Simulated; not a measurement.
# Simulated STM of Mo(331)

Wanted: filled- and empty-state images of Mo(331).

Method: plane-wave DFT, PBE-D3(BJ), built-in PAW, in the first sound run; inputs show where later runs differ.

## (1) Starting point

The cell holds 25 atoms: 25 Mo. Its edges and angles: a = 4.455 Å, b = 9.961 Å, c = 25.672 Å, α = 90.0°, β = 90.0°, γ = 102.9°. Vacuum lies along c.

## (2) Relaxing the slab

The structure is relaxed first, because levels and dipoles at a surface follow the positions of the outer atoms.

File input.yaml:

```yaml
crystal:
  lattice:
    - [4.45477272, 0.0, 0.0]
    - [-2.22738636, 9.70895205, 0.0]
    - [0.0, 0.0, 25.6719147403]
  atoms:
    - { symbol: Mo, position: [0.26315789, 0.52631579, 0.3311011308] }
    - { symbol: Mo, position: [0.68421053, 0.36842105, 0.3451760366] }
    - { symbol: Mo, position: [0.10526316, 0.21052632, 0.3592509423] }
    - { symbol: Mo, position: [0.52631579, 0.05263158, 0.3733258481] }
    - { symbol: Mo, position: [0.94736842, 0.89473684, 0.3874007539] }
    - { symbol: Mo, position: [0.36842105, 0.73684211, 0.4014756596] }
    - { symbol: Mo, position: [0.78947368, 0.57894737, 0.4155505654] }
    - { symbol: Mo, position: [0.21052632, 0.42105263, 0.4296254712] }
    - { symbol: Mo, position: [0.63157895, 0.26315789, 0.4437003769] }
    - { symbol: Mo, position: [0.05263158, 0.10526316, 0.4577752827] }
    - { symbol: Mo, position: [0.47368421, 0.94736842, 0.4718501885] }
    - { symbol: Mo, position: [0.89473684, 0.78947368, 0.4859250942] }
    - { symbol: Mo, position: [0.31578947, 0.63157895, 0.5] }
    - { symbol: Mo, position: [0.73684211, 0.47368421, 0.5140749058] }
    - { symbol: Mo, position: [0.15789474, 0.31578947, 0.5281498115] }
    - { symbol: Mo, position: [0.57894737, 0.15789474, 0.5422247173] }
    - { symbol: Mo, position: [0.0, 0.0, 0.5562996231] }
    - { symbol: Mo, position: [0.42105263, 0.84210526, 0.5703745288] }
    - { symbol: Mo, position: [0.84210526, 0.68421053, 0.5844494346] }
    - { symbol: Mo, position: [0.26315789, 0.52631579, 0.5985243404] }
    - { symbol: Mo, position: [0.68421053, 0.36842105, 0.6125992461] }
    - { symbol: Mo, position: [0.10526316, 0.21052632, 0.6266741519] }
    - { symbol: Mo, position: [0.52631579, 0.05263158, 0.6407490577] }
    - { symbol: Mo, position: [0.94736842, 0.89473684, 0.6548239634] }
    - { symbol: Mo, position: [0.36842105, 0.73684211, 0.6688988692] }
kpoints:
  mp_grid: { grid: [7, 3, 1] }
hamiltonian:
  xc: pbe
  dispersion: d3bj
scf:
  occupations: { method: fermi_dirac, width: 0.1 }
  convergence: { dr2_threshold: 1.0e-08 }
efield:
  axis: 3
  dipole_correction: true
  ramp_position: 0.97
  ramp_width: 0.06
relax:
  f_tol: 0.015
  max_steps: 90
  constraints: [{ sites: [0, 1, 2, 3, 4, 5, 6, 7] }]
output:
  write_potential: true
  write_density: true
  volumetric_format: npy
```

The run is started by

```
$ dft run input.yaml --threads 4 --pin off --max-ram 12288MiB --backend cpu --events-out ev --progress --plain --runs-dir out
```

Numbers of over 12 decimals in the logs are rounded to 6 here.

The program printed:

```text
Warning: crystal.symmetry: narrowed to the stabiliser of the k-point mesh — unitary ops 2 → 1; excluded 1 operation that carries a point of the 7×3×1 mesh (shift [0, 0, 0]) off the mesh (the run samples exactly the mesh kpoints.mp_grid names, as under crystal.symmetry.detect: false, and its converged state has the mesh's symmetry, not the crystal's; ε∞, the Born charges and the force constants of a linear response (`dielectric:` by the response, `phonons.method: dfpt`) are averaged over those of the crystal's operations that the state keeps within a tolerance, where `mesh_tensors`, `unaveraged_element` or `gamma_mean_max_change_ev_ang2` stands beside them; [rest of the remark cut]
Engine: dft, x86_64-unknown-linux-gnu
Pseudopotentials: kind: paw
Pseudopotential: Mo, paw, valence charge 14, recommended cutoff 420 eV (normal), Mo.paw
Functional definition: PBE
  parameter kappa = 0.804
  parameter beta = 0.066725
  exchange = pbe_x(kappa = kappa, mu = beta*pi^2/3)
  correlation = pbe_c(beta = beta)
Crystal: 25 atoms, lattice volume = 1110.340 Å³
Basis set: ecut = 420 eV, 21791 PW (Γ), exchange–correlation on 60×144×360 points (8 copies of the dense FFT grid, shifted against one another)
Bands: 210, of which v1, the nominal top of the filled ones, is band 175 counted from 1 (174 counted from 0)
Symmetry: 1 space group operations
k-points: 11 of 21 (time reversal used)
Non-local potential: Mo, projectors of the file, l = 0: 3, l = 1: 2, l = 2: 2, l = 3: 1
PAW form: soft (Blöchl's): semilocal exchange-correlation on the pseudo side does not see the compensation charge
PAW one-centre angular grid: Mo, 590 points (default); XC on 64 Gauss nodes
Initial density: superposition of atomic densities (neutral atoms: chi_scale 0, normalization atom), corrected by the library's trained network
Initial wavefunctions: pseudopotential atomic-orbital guess
Functional: x = pbe(κ = 0.804, μ = 0.219515), c = pbe(β = 0.066725)
SCF iter   1: F=—  HF=-123896.826345 eV  |F-HF|=—  |Δ(HF+E_count)|=         —  Δρ=3.79e-3  dr2=2.93e-1  ethr=1.77e-3  p=-0.000 e·Å  D=-6.68e-10 V/Å  ΔV_dip=0.00 eV  dr2_dipole=9.04e-11  V_vac-E_F(+/−)=4.24/4.24 eV  ⟨swp⟩=9.7  Hψ=11691  notcnv=0
efield: sawtooth ramp at fractional position 0.9700 (set: `efield.ramp_position`, or a place that a band, a saddle search or an elastic batch's reference lends), width 0.0600; the density the first Hamiltonian is built on has a dipole p = -0.000 e·Å; the dipole correction subtracts the counter field D = -6.68e-10 V/Å, which shifts the + side's vacuum level by +0.00 eV against the − side's; the planar-averaged density in the ramp window peaks in size at 7.3e-6 e/Å³
preconditioner: auto → LDOS  [metal: Δε(μ)=0.012 eV  Ē_g=3.663 eV  σ=0.100 eV  W_gap=0.03  n_scr=224 (ndim 8)  ℏωp=13.6 eV  f_vac=0.567  D(μ)=24.52/eV (n_scr^D=158)  β→1.0]
SCF iter   2: F=—  HF=-123896.835509 eV  |F-HF|=—  |Δ(HF+E_count)|=   9.16e-3  Δρ=2.13e-3  dr2=9.42e-2  ethr=8.38e-5  p=0.000 e·Å  D=6.12e-7 V/Å  ΔV_dip=-0.00 eV  dr2_dipole=4.12e-8  V_vac-E_F(+/−)=4.18/4.18 eV  ⟨swp⟩=2.0  Hψ=3692  notcnv=0
SCF iter   3: F=—  HF=-123896.825320 eV  |F-HF|=—  |Δ(HF+E_count)|=   1.02e-2  Δρ=6.75e-4  dr2=1.03e-2  ethr=2.69e-5  p=-0.000 e·Å  D=-1.82e-7 V/Å  ΔV_dip=0.00 eV  dr2_dipole=7.93e-10  V_vac-E_F(+/−)=4.19/4.19 eV  ⟨swp⟩=2.0  Hψ=3166  notcnv=0
SCF iter   4: F=—  HF=-123896.824728 eV  |F-HF|=—  |Δ(HF+E_count)|=   5.91e-4  Δρ=1.62e-4  dr2=5.09e-4  ethr=2.95e-6  p=-0.000 e·Å  D=-4.29e-7 V/Å  ΔV_dip=0.00 eV  dr2_dipole=7.75e-11  V_vac-E_F(+/−)=4.18/4.18 eV  ⟨swp⟩=2.9  Hψ=3360  notcnv=0
SCF iter   5: F=—  HF=-123896.824794 eV  |F-HF|=—  |Δ(HF+E_count)|=   6.63e-5  Δρ=5.58e-5  dr2=6.01e-5  ethr=1.46e-7  p=-0.000 e·Å  D=-9.82e-7 V/Å  ΔV_dip=0.00 eV  dr2_dipole=1.11e-10  V_vac-E_F(+/−)=4.18/4.18 eV  ⟨swp⟩=2.6  Hψ=3375  notcnv=0
SCF iter   6: F=—  HF=-123896.824819 eV  |F-HF|=—  |Δ(HF+E_count)|=   2.42e-5  Δρ=1.84e-5  dr2=6.26e-6  ethr=1.72e-8  p=-0.000 e·Å  D=-2.75e-7 V/Å  ΔV_dip=0.00 eV  dr2_dipole=2.90e-11  V_vac-E_F(+/−)=4.18/4.18 eV  ⟨swp⟩=2.3  Hψ=3227  notcnv=0
SCF iter   7: F=—  HF=-123896.824882 eV  |F-HF|=—  |Δ(HF+E_count)|=   6.37e-5  Δρ=6.13e-6  dr2=9.07e-7  ethr=1.79e-9  p=-0.000 e·Å  D=-3.47e-7 V/Å  ΔV_dip=0.00 eV  dr2_dipole=8.41e-12  V_vac-E_F(+/−)=4.18/4.18 eV  ⟨swp⟩=3.3  Hψ=5012  notcnv=0
SCF iter   8: F=—  HF=-123896.824883 eV  |F-HF|=—  |Δ(HF+E_count)|=   3.89e-7  Δρ=1.99e-6  dr2=8.57e-8  ethr=2.59e-10  p=-0.000 e·Å  D=-1.33e-7 V/Å  ΔV_dip=0.00 eV  dr2_dipole=1.09e-12  V_vac-E_F(+/−)=4.18/4.18 eV  ⟨swp⟩=2.9  Hψ=4760  notcnv=0
SCF iter   9: F=—  HF=-123896.824883 eV  |F-HF|=—  |Δ(HF+E_count)|=   1.18e-7  Δρ=8.22e-7  dr2=1.56e-8  ethr=2.86e-12  p=-0.000 e·Å  D=-6.21e-8 V/Å  ΔV_dip=0.00 eV  dr2_dipole=1.39e-13  V_vac-E_F(+/−)=4.18/4.18 eV  ⟨swp⟩=11.5  Hψ=17353  notcnv=0
SCF iter  10: F=-123896.824883 eV  HF=-123896.824883 eV  |F-HF|=4.50e-9  |Δ(HF+E_count)|=   2.39e-8  Δρ=3.55e-7  dr2=2.47e-9  ethr=2.86e-12  p=-0.000 e·Å  D=-2.74e-8 V/Å  ΔV_dip=0.00 eV  dr2_dipole=1.68e-13  V_vac-E_F(+/−)=4.18/4.18 eV  ⟨swp⟩=10.4  Hψ=15251  notcnv=0
SCF 1 converged in 10 iterations: F = -123896.824883 eV  dr2 = 2.47e-9
  greatest PAW one-centre occupation: 0.998 electrons in one spin orbital (limit 2), on the Mo atom at site 23 (counted from 0), in its partial waves of l = 0
relax step   1: F+E_penalty+E_count = -123896.82488293 eV  Δ(F+E_penalty+E_count) = +0.000e0 eV  max|allowed force component| = 1.979e0 eV/Å  Δτ_max = 0.0000 Å  (10 SCF iters, accepted)
Initial density: handed on by an earlier stage of this run
Initial wavefunctions: those handed on with the density
iter 1 solved again at ethr=2.61e-4 eV; its pass at ethr=3.10e-3 eV (dr2=9.13e-1 eV) is discarded
SCF iter   1: F=—  HF=-123897.285061 eV  |F-HF|=—  |Δ(HF+E_count)|=         —  Δρ=7.26e-3  dr2=9.71e-1  ethr=2.61e-4  p=-0.000 e·Å  D=-1.48e-7 V/Å  ΔV_dip=0.00 eV  dr2_dipole=6.44e-3  V_vac-E_F(+/−)=4.20/4.20 eV  ⟨swp⟩=2.1  Hψ=7729  notcnv=0
efield: sawtooth ramp at fractional position 0.9700 (set: `efield.ramp_position`, or a place that a band, a saddle search or an elastic batch's reference lends), width 0.0600; the density the first Hamiltonian is built on has a dipole p = -0.000 e·Å; the dipole correction subtracts the counter field D = -1.48e-7 V/Å, which shifts the + side's vacuum level by +0.00 eV against the − side's; the planar-averaged density in the ramp window peaks in size at 1.1e-6 e/Å³
[...]
preconditioner: auto → LDOS  [metal: Δε(μ)=0.006 eV  Ē_g=3.780 eV  σ=0.100 eV  W_gap=0.01  n_scr=224 (ndim 8)  ℏωp=13.6 eV  f_vac=0.575  D(μ)=23.73/eV (n_scr^D=150)  β→1.0]
SCF iter   2: F=—  HF=-123897.367574 eV  |F-HF|=—  |Δ(HF+E_count)|=   4.16e-5  Δρ=5.51e-5  dr2=7.19e-5  ethr=3.44e-7  p=-0.028 e·Å  D=-4.64e-3 V/Å  ΔV_dip=0.12 eV  dr2_dipole=2.07e-6  V_vac-E_F(+/−)=4.25/4.14 eV  ⟨swp⟩=1.5  Hψ=2668  notcnv=0
SCF iter   3: F=—  HF=-123897.367572 eV  |F-HF|=—  |Δ(HF+E_count)|=   2.72e-6  Δρ=2.79e-5  dr2=1.71e-5  ethr=2.05e-8  p=-0.028 e·Å  D=-4.64e-3 V/Å  ΔV_dip=0.12 eV  dr2_dipole=2.31e-7  V_vac-E_F(+/−)=4.25/4.14 eV  ⟨swp⟩=3.1  Hψ=4794  notcnv=0
SCF iter   4: F=—  HF=-123897.367635 eV  |F-HF|=—  |Δ(HF+E_count)|=   6.34e-5  Δρ=6.13e-6  dr2=5.02e-7  ethr=4.88e-9  p=-0.028 e·Å  D=-4.64e-3 V/Å  ΔV_dip=0.12 eV  dr2_dipole=2.25e-11  V_vac-E_F(+/−)=4.25/4.14 eV  ⟨swp⟩=2.1  Hψ=3214  notcnv=0
SCF iter   5: F=—  HF=-123897.367635 eV  |F-HF|=—  |Δ(HF+E_count)|=   5.02e-8  Δρ=1.54e-6  dr2=6.48e-8  ethr=1.43e-10  p=-0.028 e·Å  D=-4.64e-3 V/Å  ΔV_dip=0.12 eV  dr2_dipole=2.29e-9  V_vac-E_F(+/−)=4.25/4.14 eV  ⟨swp⟩=3.0  Hψ=5555  notcnv=0
SCF iter   6: F=-123897.367635 eV  HF=-123897.367635 eV  |F-HF|=1.07e-8  |Δ(HF+E_count)|=   5.22e-8  Δρ=5.46e-7  dr2=5.42e-9  ethr=2.86e-12  p=-0.028 e·Å  D=-4.64e-3 V/Å  ΔV_dip=0.12 eV  dr2_dipole=7.04e-12  V_vac-E_F(+/−)=4.25/4.14 eV  ⟨swp⟩=10.3  Hψ=16296  notcnv=0
WARN: dispersion: an atom stands within reach of a switch of its C6 between two reference coordination numbers of its element: through that C6 alone, e_disp changes by 0.025 eV or more while the distances to its neighbours run over a stretch of 0.05 Å that contains this geometry (sites counted from 0 in the run's list of atoms or, in a supercell that it derives, in that cell's: here a list of 25) — site 24 (Mo): coordination number 6.630 (about 6.45 to 6.81 with every neighbour 0.05 Å farther or nearer), switch near 6.499 between the references 11.056 (weight 1.00) and 1.942 (weight 0.00), e_disp changing by some 0.16 eV. [rest of the remark cut]
SCF 7 converged in 6 iterations: F = -123897.367635 eV  dr2 = 5.42e-9
relax step   7: F+E_penalty+E_count = -123897.36763514 eV  Δ(F+E_penalty+E_count) = -8.351e-5 eV  max|allowed force component| = 5.008e-3 eV/Å  Δτ_max = 0.0032 Å  (6 SCF iters, accepted)
NSCF: frozen V_eff on 11 k-points
the band table was solved once a step of the walk had ended and its energy, with any forces and stress, was formed, with the checks that follow a solve (8530 applications of the Hamiltonian). They found nothing against the state; the energy, forces and stress were not computed again (output.eigenvalues in the input reference)
SCF converged after 6 iterations
Free energy (F): -123897.367635 eV
Harris-Foulkes:  -123897.367635 eV  (|F-HF|=1.07e-8)
Internal energy: -123896.589078 eV  (E = F + TS)
E sigma→0 (E₀):  -123896.978357 eV
Entropy (-TS):   -0.778557 eV (-31.142 meV/atom)
Fermi energy:    4.765022 eV
Dipole field:    D = -0.004635 V/Å  (p = -0.028442 e·Å, saw-weighted, corrected)
Work function:   Φ+ = 4.2542 eV   Φ− = 4.1352 eV
Levels:          The Fermi level and band energies are counted from a zero that moves with the ramp; work functions are not
--- Per-component energies (eV) ---
  E_band       = -7039.751808
  E_kinetic    = 11007.210959
  E_local      = -490385.986688  (includes V_loc(G=0)·N_el)
  E_nonlocal   = 3587.038255
  E_hartree    = 239029.038638
  E_xc         = -4569.291532
  E_vxc        = -5700.639545  (∫ρ·V_xc dr)
  E_paw        = -80036.092849  (= ΣΔE_a)
  E_vpaw       = -3605.325086  (= ΣTr[D̂ρ^β])
  E_aug_tail   = 0.001073  (compensation charges beyond the density's cutoff)
  E_efield     = 0.000066  (sawtooth field / dipole correction)
  E_vefield    = -0.122587  (∫n·V_field dr)
  E_ewald      = 197484.796119
  E_disp       = -13.303118  (pairwise vdW)
  E_smearing   = -0.778557  (= −TS)
  E_closure    = 0.000000  (closes the sum)
  Σ components = -123897.367635   (vs F -123897.367635, Δ=0.00e0)
--- Forces (eV/Å), atoms counted from 1 ---
  atom   1  Mo    -0.00446125    -0.74274833     1.97263427
  atom   2  Mo     0.00122281     0.75849573     0.93019387
  atom   3  Mo     0.00177725     0.05148446     0.28780101
  atom   4  Mo     0.00167337     0.01802216     0.13422877
  atom   5  Mo     0.00160878    -0.19335396    -0.06020732
  atom   6  Mo    -0.00296221    -0.29571953    -0.60647585
  atom   7  Mo     0.00172018     0.09392314    -1.17569952
  atom   8  Mo    -0.00056558     0.30719193    -1.48593954
  atom   9  Mo    -0.00001753     0.00327830    -0.00009435
  atom  10  Mo     0.00002427    -0.00446250     0.00091731
  atom  11  Mo     0.00008015    -0.00048251    -0.00097478
  atom  12  Mo     0.00005957     0.00500794    -0.00160548
  atom  13  Mo     0.00013883    -0.00059083    -0.00317415
  atom  14  Mo    -0.00007292    -0.00095867     0.00081940
  atom  15  Mo    -0.00004268    -0.00109806     0.00078424
  atom  16  Mo    -0.00002952    -0.00059197     0.00216222
  atom  17  Mo    -0.00012401     0.00391579    -0.00017946
  atom  18  Mo    -0.00023315    -0.00470093     0.00331898
  atom  19  Mo    -0.00005889     0.00184973     0.00253438
  atom  20  Mo     0.00002274    -0.00090886     0.00235441
  atom  21  Mo     0.00008529    -0.00236714    -0.00018099
  atom  22  Mo     0.00003782     0.00126303    -0.00204198
  atom  23  Mo    -0.00004295     0.00159465     0.00250709
  atom  24  Mo    -0.00006438     0.00130337     0.00015552
  atom  25  Mo     0.00022367     0.00064834    -0.00386829
  max |Σ_I F_I| component: 3.02e-5 eV/Å
--- Band table (eV; the first three rows and the last of 11) ---
  k-point 0: bands = [... 171 lower, 4.5041, 4.5389, 4.6390, 4.6769, 4.6968, 4.9903, 5.0409, 5.0740, ... 31 higher]
  k-point 1: bands = [... 171 lower, 4.3195, 4.3734, 4.5776, 4.6309, 4.7741, 4.8559, 5.0896, 5.2038, ... 31 higher]
  k-point 2: bands = [... 171 lower, 4.5225, 4.6147, 4.7150, 4.7709, 4.8407, 4.8697, 4.9315, 5.0735, ... 31 higher]
  k-point 10: bands = [... 171 lower, 4.4438, 4.5410, 4.7006, 4.7686, 4.8067, 4.9477, 4.9853, 5.0393, ... 31 higher]
--- Relaxed structure (7 steps of the walk, 7 accepted, 0 SCFs on fresh bases) ---
  F+E_penalty+E_count = -123897.36763514 eV   max|allowed force component| = 5.008e-3 eV/Å
  atoms:
    - { symbol: Mo, position: [0.263158, 0.52631579, 0.331101] }
    - { symbol: Mo, position: [0.684211, 0.368421, 0.345176] }
    - { symbol: Mo, position: [0.105263, 0.21052632, 0.3592509423] }
    - { symbol: Mo, position: [0.526316, 0.05263158, 0.3733258481] }
    - { symbol: Mo, position: [0.947368, 0.89473684, 0.3874007539] }
    - { symbol: Mo, position: [0.368421, 0.73684211, 0.401476] }
    - { symbol: Mo, position: [0.789474, 0.57894737, 0.415551] }
    - { symbol: Mo, position: [0.210526, 0.42105263, 0.429625] }
    - { symbol: Mo, position: [0.632399, 0.264795, 0.439830] }
    - { symbol: Mo, position: [0.052949, 0.106033, 0.453592] }
    - { symbol: Mo, position: [0.474947, 0.949855, 0.468322] }
    - { symbol: Mo, position: [0.895068, 0.790269, 0.483177] }
    - { symbol: Mo, position: [0.315613, 0.631277, 0.498784] }
    - { symbol: Mo, position: [0.736614, 0.473415, 0.513134] }
    - { symbol: Mo, position: [0.157256, 0.314952, 0.526101] }
    - { symbol: Mo, position: [0.578820, 0.158145, 0.538963] }
    - { symbol: Mo, position: [-0.000838573, -0.000994592, 0.552957] }
    - { symbol: Mo, position: [0.420635, 0.841706, 0.567204] }
    - { symbol: Mo, position: [0.840341, 0.680634, 0.583738] }
    - { symbol: Mo, position: [0.263260, 0.526720, 0.596038] }
    - { symbol: Mo, position: [0.684527, 0.369382, 0.607627] }
    - { symbol: Mo, position: [0.105593, 0.211554, 0.619908] }
    - { symbol: Mo, position: [0.529058, 0.058617, 0.632644] }
    - { symbol: Mo, position: [0.949077, 0.898795, 0.644843] }
    - { symbol: Mo, position: [0.374740, 0.749417, 0.656567] }
```

The job ended after 5.3 min (4 threads of Intel Xeon 6975P-C (Granite Rapids), shared host; peak memory 4.8 GiB; 21 min of CPU time).

Step by step:

| step | energy less that of the first step (eV) | largest force component (eV/Å) |
| --- | --- | --- |
| 1 | 0.0000 | 1.9787 |
| 2 | -0.3723 | 0.4409 |
| 3 | -0.4979 | 0.3116 |
| 4 | -0.5352 | 0.2474 |
| 5 | -0.5415 | 0.0743 |
| 6 | -0.5427 | 0.0165 |
| 7 | -0.5428 | 0.0050 |

The atoms that moved most (Å):

| atom | dx | dy | dz | length |
| --- | --- | --- | --- | --- |
| Mo25 | 0.000 | 0.122 | -0.317 | 0.339 |
| Mo24 | -0.001 | 0.039 | -0.256 | 0.259 |
| Mo23 | -0.001 | 0.058 | -0.208 | 0.216 |
| Mo22 | -0.001 | 0.010 | -0.174 | 0.174 |
| Mo21 | -0.001 | 0.009 | -0.128 | 0.128 |
| Mo10 | 0.000 | 0.007 | -0.107 | 0.108 |
| Mo9 | 0.000 | 0.016 | -0.099 | 0.101 |
| Mo11 | 0.000 | 0.024 | -0.091 | 0.094 |

This step gave:

* energy at zero smearing: -123896.9784 eV
* work function, upper face: 4.254 eV
* work function, lower face: 4.135 eV
* dipole along the normal: -0.02844 e·Å
* step between the vacuum levels: 0.1190 eV

The relaxation took 7 steps and lowered the energy by 0.54 eV; the largest force on the free atoms ends at 0.0050 eV/Å.

The work function of the upper face is 4.25 eV.

(Continued in part 2 of 3.)

[Logs are printed without paths, hosts, clocks, repeated set-up lines and the standing remarks that a program may print on its own settings, such as how far it seeks lower states.]

[Hosts, paths, dates, database ids (printed as entryN), source tags and the programs' standing remarks are cut or masked in the printed files.]
